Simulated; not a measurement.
# Stack of 1T-ZnBr2 under alpha-Ga2Se3 ferroelectric layer, upper layer turned by 180° in a perpendicular field, part 2 of 3

What dipole does a perpendicular field induce in the stack of 1T-ZnBr2 under alpha-Ga2Se3 ferroelectric layer, upper layer turned by 180°, and does the gap follow? A positive field points along +c.

Plane-wave DFT, PBE-D3(BJ), built-in PAW.

So far. Step 2 (Relaxation): The lattice constant a goes from 3.577 to 3.774 Å.

## (3) Atoms held, field 0, start network

A sawtooth potential applies the field, turning back in the middle of the vacuum. With the dipole correction the typed value is the field outside the slab. The induced dipole is small, so the SCF threshold is tight.

The cell differs from the one that the last finished run ended in (c 56.047 → 31.141 Å).

The input, input.yaml:

```yaml
crystal:
  lattice:
    - [3.7742785705, 0.0, 0.0]
    - [-1.8871392852, 3.268621123, 0.0]
    - [0.0, 0.0, 31.1408367563]
  atoms:
    - { symbol: Br, position: [0.6666666667, 0.3333333333, 0.2890095751] }
    - { symbol: Zn, position: [0.0, 0.0, 0.3365787406] }
    - { symbol: Br, position: [0.3333333333, 0.6666666667, 0.3840836576] }
    - { symbol: Se, position: [0.3333333333, 0.6666666667, 0.5069066376] }
    - { symbol: Ga, position: [0.0, 0.0, 0.544162128] }
    - { symbol: Se, position: [0.0, 0.0, 0.6193329473] }
    - { symbol: Ga, position: [0.6666666667, 0.3333333333, 0.6705324421] }
    - { symbol: Se, position: [0.3333333333, 0.6666666667, 0.7109904249] }
kpoints:
  mp_grid: { grid: [18, 18, 1] }
  band_path:
    path: [[0, 0, 0], [0.5, 0, 0], [0.33333333, 0.33333333, 0], [0, 0, 0]]
    npoints: 16
hamiltonian:
  xc: pbe
  dispersion: d3bj
scf:
  occupations: { method: fermi_dirac, width: 0.02585 }
  convergence: { dr2_threshold: 1.0e-10 }
efield:
  axis: 3
  dipole_correction: true
  ramp_position: 0.97
  ramp_width: 0.06
  amplitude: 0
output:
  dos: { projected: true, e_range: [-6, 5] }
  write_potential: true
  write_density: true
  volumetric_format: npy
  elf: true
```

Launch:

```sh
> dft run input.yaml --threads 4 --pin off --max-ram 6144MiB --backend cpu --events-out ev --progress --plain --runs-dir out
```

Numbers of over 12 decimals in the logs are rounded to 6 here.

The program printed:

```text
[...]
Crystal: 8 atoms, lattice volume = 384.175 Å³
Basis set: ecut = 420 eV, 7557 PW (Γ)
Bands: 60, of which v1, the nominal top of the filled ones, is band 50 counted from 1 (49 counted from 0)
Symmetry: 6 space group operations
[...]
k-points: 37 of 324 (time reversal used)
[...]
SCF iter   1: F=—  HF=-32865.698799 eV  |F-HF|=—  |Δ(HF+E_count)|=         —  Δρ=1.35e-3  dr2=1.10e-1  ethr=1.77e-3  p=0.000 e·Å  D=1.22e-4 V/Å  ΔV_dip=-0.00 eV  dr2_dipole=5.91e-2  V_vac-E_F(+/−)=5.26/5.26 eV  ⟨swp⟩=10.9  Hψ=10594  notcnv=0  defer=10
efield: sawtooth ramp at fractional position 0.9700 (set: `efield.ramp_position`, or a place that a band, a saddle search or an elastic batch's reference lends), width 0.0600; the density the first Hamiltonian is built on has a dipole p = 0.000 e·Å; the dipole correction subtracts the counter field D = 1.22e-4 V/Å, which shifts the + side's vacuum level by -0.00 eV against the − side's; the planar-averaged density in the ramp window peaks in size at 1.2e-5 e/Å³
[...]
SCF iter   2: F=—  HF=-32865.702855 eV  |F-HF|=—  |Δ(HF+E_count)|=   4.06e-3  Δρ=2.13e-3  dr2=2.16e-1  ethr=1.10e-4  p=-0.107 e·Å  D=-5.04e-2 V/Å  ΔV_dip=1.57 eV  dr2_dipole=6.02e-2  V_vac-E_F(+/−)=5.73/4.16 eV  ⟨swp⟩=3.2  Hψ=3325  notcnv=0  defer=190
[...]
SCF iter  12: F=-32865.679517 eV  HF=-32865.679517 eV  |F-HF|=2.18e-11  |Δ(HF+E_count)|=  8.44e-10  Δρ=8.61e-8  dr2=4.87e-11  ethr=1.00e-12  p=-0.080 e·Å  D=-3.78e-2 V/Å  ΔV_dip=1.18 eV  dr2_dipole=2.17e-12  V_vac-E_F(+/−)=5.44/4.27 eV  ⟨swp⟩=17.1  Hψ=9575  notcnv=0
SCF 1 converged in 12 iterations: F = -32865.679517 eV  dr2 = 4.87e-11
[...]
NSCF: frozen V_eff on 49 k-points
efield: sawtooth ramp at fractional position 0.9700 (kept from the solve that this one continues, or follows in the run), width 0.0600; the density the first Hamiltonian is built on has a dipole p = -0.080 e·Å; the dipole correction subtracts the counter field D = -3.78e-2 V/Å, which shifts the + side's vacuum level by +1.18 eV against the − side's; the planar-averaged density in the ramp window peaks in size at 8.1e-6 e/Å³
[...]
SCF converged after 12 iterations
Free energy (F): -32865.679517 eV
[...]
Internal energy: -32865.679517 eV  (E = F + TS)
E sigma→0 (E₀):  -32865.679517 eV
Fermi energy:    1.340408 eV
Dipole field:    D = -0.037767 V/Å  (p = -0.080182 e·Å, saw-weighted, corrected)
Work function:   Φ+ = 5.4421 eV   Φ− = 4.2661 eV
Levels:          The Fermi level and band energies are counted from a zero that moves with the ramp; work functions are not
[...]
--- Band table (eV; the first three rows and the last of 37) ---
  k-point 0: bands = [... 46 lower, 0.4827, 0.4827, 0.6200, 0.6200, 1.8024, 2.3019, 2.9136, 4.0949, ... 6 higher]
  k-point 1: bands = [... 46 lower, 0.1202, 0.3067, 0.5379, 0.7270, 2.0158, 2.4425, 3.1283, 4.2485, ... 6 higher]
  k-point 2: bands = [... 46 lower, -0.3751, 0.0335, 0.2042, 0.8060, 2.4142, 2.7501, 3.4964, 4.6102, ... 6 higher]
  k-point 36: bands = [... 46 lower, -2.0039, -1.5824, -1.2800, 0.2290, 2.7203, 2.8310, 3.2976, 4.8569, ... 6 higher]
```

Run time: 83 s. Hardware: 4 threads of Intel Xeon at 2.50GHz (Skylake/Cascade Lake), shared host; peak memory 1.5 GiB; 5.3 min of CPU time.

This step gave:

```
gap on the k-mesh                  : 0.9868 eV
dipole along the normal            : -0.08018 e·Å
gap along the path                 : 0.9840 eV
smallest direct gap along the path : 1.182 eV
step between the vacuum levels     : 1.176 eV
ionisation energy, upper face      : 5.964 eV
electron affinity, upper face      : 4.980 eV
ionisation energy, lower face      : 4.788 eV
gap, the smaller of path and mesh  : 0.9840 eV
```

Running mean over a fixed 2.7 Å (it still follows the layers) of the planar mean; the ramp of the sawtooth is left out. Table of electron's electrostatic potential energy less the Fermi level by z:

```
z (Å)  electron's electrostatic potential energy less the Fermi level (eV)
  3.5                                                                 4.27
  4.0                                                                 4.27
  4.5                                                                 4.27
  5.0                                                                 4.26
  5.5                                                                 4.26
  6.0                                                                 4.24
  6.5                                                                 4.12
  7.0                                                                 3.53
  7.5                                                                 1.55
  8.0                                                                -1.06
  8.5                                                                -2.90
  9.0                                                                -4.66
  9.5                                                                -6.36
 10.0                                                                -6.78
 10.5                                                                -6.60
 11.0                                                                -6.80
 11.5                                                                -6.28
 12.0                                                                -4.55
 12.5                                                                -2.83
 13.0                                                               -0.993
 13.5                                                                 1.34
 14.0                                                                 2.24
 14.5                                                                 1.23
 15.0                                                               -0.569
 15.5                                                                -2.54
 16.0                                                                -4.06
 16.5                                                                -4.48
 17.0                                                                -3.65
 17.5                                                                -2.83
 18.0                                                                -1.93
 18.5                                                                -1.37
 19.0                                                                -1.31
 19.5                                                                -2.17
 20.0                                                                -3.23
 20.5                                                                -3.85
 21.0                                                                -3.97
 21.5                                                                -3.68
 22.0                                                                -2.54
 22.5                                                               -0.833
 23.0                                                                 1.13
 23.5                                                                 2.86
 24.0                                                                 4.29
 24.5                                                                 5.16
 25.0                                                                 5.38
 25.5                                                                 5.43
 26.0                                                                 5.44
 26.5                                                                 5.44
 27.0                                                                 5.44
 27.5                                                                 5.44
```

The density of states has structure finer than the step of the table below, so its rows give means over 0.25 eV, whole bins alone (the curve runs from -6 to 2.46 eV). Peaks (eV: height): -4.680: 9.57, -4.460: 13.7, -4.100: 9.80, -3.300: 19.3, -2.970: 11.2, -1.670: 14.3, 1.470: 13.4.

Density of states against energy, zero at the Fermi level of the run, which the smearing sets inside the gap; means over each step:

```csv
energy (eV),density of states (states/eV a cell)
-5.75,2.29
-5.50,2.39
-5.25,2.07
-5.00,2.75
-4.75,7.53
-4.50,7.34
-4.25,6.24
-4.00,5.44
-3.75,4.08
-3.50,7.24
-3.25,10.1
-3.00,8.96
-2.75,5.93
-2.50,3.52
-2.25,2.96
-2.00,2.60
-1.75,4.79
-1.50,1.96
-1.25,3.58
-1.00,2.89
-0.75,2.52
-0.50,0.605
-0.25,0
0.00,0
0.25,0
0.50,0.0835
0.75,1.57
1.00,2.53
1.25,4.40
1.50,7.59
1.75,3.50
2.00,2.57
2.25,2.38
```

Projected DOS per atom over height of the atomic layer and energy from the Fermi level. Layers: Br Zn Br Se Ga Se Ga Se from below.

Values in states/eV, 22 rows by 8 columns, each cell a mean:
```
0.00 0.01 0.01 0.36 0.61 0.32 0.46 0.29
0.06 0.17 0.06 0.50 0.69 0.38 0.33 0.27
0.54 1.55 0.54 0.70 0.96 0.45 0.79 0.63
0.26 0.81 0.26 0.32 0.46 0.20 0.39 0.31
0.09 0.30 0.08 0.13 0.18 0.08 0.21 0.15
0.00 0.00 0.00 0.00 0.00 0.00 0.00 0.00
0.00 0.00 0.00 0.00 0.00 0.00 0.00 0.00
0.00 0.00 0.00 0.01 0.00 0.20 0.01 0.14
0.00 0.00 0.00 0.07 0.03 1.40 0.07 0.97
0.00 0.00 0.00 0.13 0.06 1.43 0.13 1.62
0.00 0.00 0.00 0.25 0.14 0.87 0.23 2.09
0.01 0.00 0.01 0.41 0.10 0.79 0.25 1.09
0.02 0.00 0.04 0.88 0.17 0.86 0.33 0.84
0.80 0.07 0.87 1.54 0.27 0.92 0.50 0.84
2.81 0.25 2.79 1.32 0.35 0.63 0.38 0.67
2.29 0.16 2.02 1.50 0.42 0.43 0.29 0.44
0.96 0.04 0.91 0.89 0.35 0.57 0.34 0.46
1.75 0.07 1.75 1.01 0.54 0.61 0.31 0.37
1.28 0.07 1.35 1.20 0.70 1.35 0.71 0.67
0.77 0.06 0.82 0.41 0.21 0.10 0.12 0.12
0.79 0.07 0.82 0.12 0.06 0.07 0.12 0.10
0.80 0.04 0.80 0.11 0.06 0.09 0.16 0.12
```
Columns: height of the atomic layer (Å) from 9 to 22.1 (not evenly spaced); rows upwards: energy from the Fermi level (eV) from -5.96 to 2.41.

Electronic bands along the path, in eV, zero at the Fermi level of the run, which the smearing sets inside the gap:

```csv
point,band 47,band 48,band 49,band 50,band 51,band 52,band 53,band 54
Γ,-0.86,-0.86,-0.72,-0.72,0.46,0.96,1.57,2.75
halfway,-2.29,-2.02,-1.64,-0.60,1.29,1.53,1.99,2.93
M,-2.83,-2.65,-1.65,-0.84,0.60,0.71,1.05,2.23
halfway,-3.09,-2.90,-2.05,-1.15,1.19,1.31,1.70,3.10
K,-3.34,-2.92,-2.62,-1.11,1.38,1.49,1.96,3.52
halfway,-2.93,-1.86,-1.50,-1.23,1.66,1.76,2.44,3.37
Γ,-0.86,-0.86,-0.72,-0.72,0.46,0.96,1.57,2.75
```

Electrostatic potential energy in the ca plane at fractional y = 1.000, with atoms of Zn and Ga and Se within 0.2 Å of it. With pseudopotentials it is smooth inside the atoms' cores, unlike the true potential.

Values in eV, 6 rows by 16 columns, each cell a mean:
```
  4  -9 -22  -3   5   5   5  -1 -21 -13 -13 -13   1   5   5   6
  3   0  -5   1   4   5   5   1  -6  -1  -2  -4   2   2   4   6
  1   1   3   0   2   5   4  -2   1   4   5   3  -1  -2   2   6
  2   1   2   1   3   5   4  -1   1   3   4   3   0   0   2   6
  4  -2 -12   1   4   5   5   1 -11  -5  -7  -9   2   3   5   6
  4 -11 -23  -5   5   5   5  -2 -22 -15 -13 -12   1   5   6   6
```
Columns run along c (16.0 Å, from fractional 0.27 to 0.78 of the cell; values clipped at the 3rd and 97th percentile), rows up along a (3.8 Å). Atoms in or near the plane, at fractional coordinates: Zn at (0.34, 0.00), Ga at (0.54, 0.00), Se at (0.62, 0.00).

Valence density in the ca plane at fractional y = 1.000, with atoms of Zn and Ga and Se within 0.2 Å of it. It is the smooth field of the valence electrons, not physical close to the nuclei.

Ten steps, logarithmic in the rise over the least value, from '0' (0 e/Å³) to '9' (35 e/Å³), each cell a mean:
```
00002686200000000000014784223786310000000000
00001232100000000000012332112343210000000000
00000111000000000000011110001111100000000000
01110000011100000000111000000000000111110000
01111000111100000001111000000000001111110000
01111000111100000001111000000000001111110000
00110000011000000000111100000111100111100000
00001121100000000000011221111222110000000000
00002464200000000000012563112565210000000000
00003797310000000000014995224897310000000000
```
Columns run along c (16.0 Å, from fractional 0.27 to 0.78 of the cell), rows up along a (3.8 Å). Atoms in or near the plane, at fractional coordinates: Zn at (0.34, 0.00), Ga at (0.54, 0.00), Se at (0.62, 0.00).

ELF in the ca plane at fractional y = 1.000, with atoms of Zn and Ga and Se within 0.2 Å of it. It is the smooth field of the valence electrons, not physical close to the nuclei.

Ten even steps from '0' (0.00) to '9' (0.81), each cell a mean:
```
00000000011100011000000000122100248854686200
00000011221111112211000001233222347899995211
00000235664211135664200024566533235799973234
00002468987411368987410147788753112356532347
00013589998511379998510168888753100011122358
00012579998511379998510157888753101123322357
00001357876311257876300035677643223678853246
00000123442111123432100012344332346899984223
00000000111100111100000000122211248877896200
00000000011100011000000000022111148841586200
```
Columns run along c (16.0 Å, from fractional 0.19 to 0.70 of the cell), rows up along a (3.8 Å). Atoms in or near the plane, at fractional coordinates: Zn at (0.34, 0.00), Ga at (0.54, 0.00), Se at (0.62, 0.00).

The gap is 0.98 eV, with the valence edge 5.96 eV and the conduction edge 4.98 eV under the upper vacuum level.

## (4) Single point, field 0.1 V/Å

Changes to input.yaml since step 3:

```diff
@@ -28,7 +28,6 @@
   dipole_correction: true
-  ramp_position: 0.97
-  ramp_width: 0.06
-  amplitude: 0
+  ramp_position: 0.9647
+  ramp_width: 0.0706
+  amplitude: 0.1
 output:
-  dos: { projected: true, e_range: [-6, 5] }
   write_potential: true
@@ -36,2 +35 @@
   volumetric_format: npy
-  elf: true
```

The program printed:

```text
[...]
Crystal: 8 atoms, lattice volume = 384.175 Å³
Basis set: ecut = 420 eV, 7557 PW (Γ)
Bands: 60, of which v1, the nominal top of the filled ones, is band 50 counted from 1 (49 counted from 0)
Symmetry: 6 space group operations
[...]
k-points: 37 of 324 (time reversal used)
[...]
k-point 0: bands = [... 46 lower, 0.5891, 0.5891, 0.7228, 0.7228, 1.8224, 2.2488, 3.0196, 3.9823, ... 6 higher]
  k-point 1: bands = [... 46 lower, 0.2284, 0.4121, 0.6409, 0.8307, 2.0146, 2.4104, 3.2333, 4.1349, ... 6 higher]
  k-point 2: bands = [... 46 lower, -0.2687, 0.1387, 0.3086, 0.9097, 2.3777, 2.7554, 3.5977, 4.4957, ... 6 higher]
  k-point 36: bands = [... 46 lower, -1.9899, -1.5402, -1.1774, 0.3382, 2.7300, 2.8159, 3.3702, 4.9360, ... 6 higher]
[key lines of the parts left out:]
SCF converged after 15 iterations
Free energy (F): -32865.675888 eV
Fermi energy:    1.400573 eV
Dipole field:    D = 0.003586 V/Å  (p = 0.007612 e·Å, saw-weighted, corrected)
```

Run time: 85 s. Hardware: 4 threads; peak memory 1.4 GiB; 5.5 min of CPU time.

The dipole is 0.00761 e·Å, 0.0878 e·Å from its value without field, and the gap 0.900 eV.

(Continued in part 3 of 3.)

[Logs are printed without paths, hosts, clocks, repeated set-up lines and the standing remarks that a program may print on its own settings, such as how far it seeks lower states.]

[Hosts, paths, dates, database ids (printed as entryN), source tags and the programs' standing remarks are cut or masked in the printed files.]

[Maps of the electrostatic potential energy from the program leave out the sawtooth potential of an applied field or a dipole correction, so their vacuum need not be flat; planar profiles and work functions include it.]

[The density of states shown here was stored with 400 of the rows of the run's finer table, so its peaks can read low, often by over a quarter, or be missed, and its means over a window can be off by a tenth or more.]
